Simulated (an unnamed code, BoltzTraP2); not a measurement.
The system is CsKF2 (invented, CuAu-ordered zincblende type), space group P-4m2.

```xyz
4
Lattice="4.4467 0.0000 0.0000 0.0000 4.4467 0.0000 0.0000 0.0000 6.2962" Properties=species:S:1:pos:R:3 pbc="T T T"
K     0.0000    0.0000    0.0000
Cs    2.2233    2.2233    3.1481
F     0.0000    2.2233    1.3731
F     2.2233    0.0000    4.9231
```

Method: DFT PBE, scalar-relativistic, plane waves, PAW (unnamed code). Run with cutoff 420 eV, 6×6×4 k-mesh, fixed occupations. The continuum model cannot tell whether a carrier traps itself on a few atoms, as holes do in many halides and oxides. Semilocal functionals usually give gaps that are too small, and light masses that are too light along with them. Spin–orbit coupling is left out, which can shift and split bands of the heavier elements.

Question: Predict the Born charge (rows field, columns displacement).

Neutrality makes the Born charges add up to zero. The most electronegative element, F, alone carries negative charge. Symmetry leaves 3 kinds of site among the 4 atoms, and equivalent atoms share their principal values. Mean Born charge (rows field, columns displacement): K1 1.11, Cs2 1.20, F3 -1.16 e.

Born charge (rows field, columns displacement) (e), principal values of the symmetric part by kind of site:

| atom | atoms with these values | low | middle | high | mean |
| --- | --- | --- | --- | --- | --- |
| K1 | 1 | 1.11 | 1.12 | 1.12 | 1.11 |
| Cs2 | 1 | 1.17 | 1.17 | 1.25 | 1.20 |
| F3 | 2 | -1.26 | -1.18 | -1.03 | -1.16 |

In full for Cs2:

```
1.17 0.00 0.00
0.00 1.17 0.00
0.00 0.00 1.25
```

Wall times in the study that this comes from, which may hold more runs than are used here (CsKF2, 4 atoms), all on 2 threads of Arm Neoverse V2, shared host:

| program | run | level | k-mesh | cutoff | dense mesh | runs | wall time |
| --- | --- | --- | --- | --- | --- | --- | --- |
| unnamed code | SCF | PBE | 4×4×4 | 420 eV | – | 1 | 2.1 s |
| unnamed code | cell relaxation | PBE | 6×6×4 | 420 eV | – | 2 | 12 to 30 s each |
| unnamed code | SCF, dense-mesh levels and bands, from a saved state | PBE | 6×6×4 | 420 eV | 14×14×10 | 1 | 35 s |
| unnamed code | SCF and states at listed k-points, from a saved state | PBE | 6×6×4 | 420 eV | – | 1 | 17 s |
| BoltzTraP2 | BoltzTraP2 interpolation and integration | PBE | – | – | 14×14×10 | 1 | 3.6 s |
| unnamed code | relaxation of atoms and states at listed k-points | PBE | 4×4×4 | 420 eV | – | 6 | 7.9 to 18 s each |
| unnamed code | DFPT phonons | PBE | 6×6×4 | 420 eV | – | 1 | 1.7 min |
| unnamed code | SCF | PBE, spin-orbit | 6×6×4 | 420 eV | – | 1 | 27 s |
| unnamed code | SCF, dense-mesh levels and bands, from a saved state | PBE, spin-orbit | 6×6×4 | 420 eV | 12×12×8 | 1 | 2.9 min |
| unnamed code | SCF and states at listed k-points, from a saved state | PBE, spin-orbit | 6×6×4 | 420 eV | – | 1 | 2 min |
| BoltzTraP2 | BoltzTraP2 interpolation and integration | PBE, spin-orbit | – | – | 12×12×8 | 1 | 4 s |

[Launcher and loader lines and one remark on files are left out of these logs.]

[Logs are printed without paths, hosts, clocks, repeated set-up lines and the standing remarks that a program may print on its own settings, such as how far it seeks lower states.]

[Hosts, paths, dates, database ids (printed as entryN), source tags and the programs' standing remarks are cut or masked in the printed files.]
